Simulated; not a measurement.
Entries from a set of simulations; values are calculated unless marked as measured.

The stack of Al2STe under silicene, upper layer turned by 180° between two gates. The cell holds 6 atoms: 1 Te, 2 Al, 1 S and 2 Si. Cell: a = 3.796 Å, b = 3.796 Å, c = 46.310 Å, α = 90.0°, β = 90.0°, γ = 120.0°. Regions: layer 1: Al2STe, 4 atoms (1 Te, 2 Al and 1 S); layer 2: silicene, 2 atoms (2 Si). Vacuum lies along c. The calculation used plane-wave DFT, LDA, built-in PAW (and 1 further level or step), with cutoff 420 eV, 54×54×1 k-mesh, Fermi-Dirac occupations, smearing width 0.05 eV, 2 layers, stack of Al2STe under silicene, upper layer turned by 180°, gates two, alike, added electrons 0, PAW set soft 2, distance from the layer to a gate 6 Å in one of its runs. The gap with uncharged gates is 0.160 eV and the gate voltage at 15×10¹³ holes per cm² is -6.89 V. The gate voltage at 15×10¹³ electrons per cm² is +6.66 V. The total capacitance near 11.5×10¹³ holes per cm² are 3.59 µF/cm². It took 10 runs, 47 min in all on 4 threads of Intel Xeon Platinum 8259CL at 2.50GHz (Skylake/Cascade Lake), shared host (the runs of this entry). Putting 15×10¹³ holes per cm² on the layer takes -6.89 V on the gates; how far the Fermi level moves against the bands is taken for single layers without spin and with an even electron count alone. Plates 6 Å apart on both sides would give 2.95 µF/cm² in vacuum; the computed total runs from 3.1 to 3.84 µF/cm². A value over that of the plates means that the screening charge has its centre outside the outer atoms; a low density of states works the other way. The program's warnings: xc potential rough in thin density. Spin-orbit coupling is left out, which matters for the bands of elements this heavy.

[Hosts, paths, dates, database ids (printed as entryN), source tags and the programs' standing remarks are cut or masked in the printed files.]

[Maps of the electrostatic potential energy from the program leave out the sawtooth potential of an applied field or a dipole correction, so their vacuum need not be flat; planar profiles and work functions include it.]
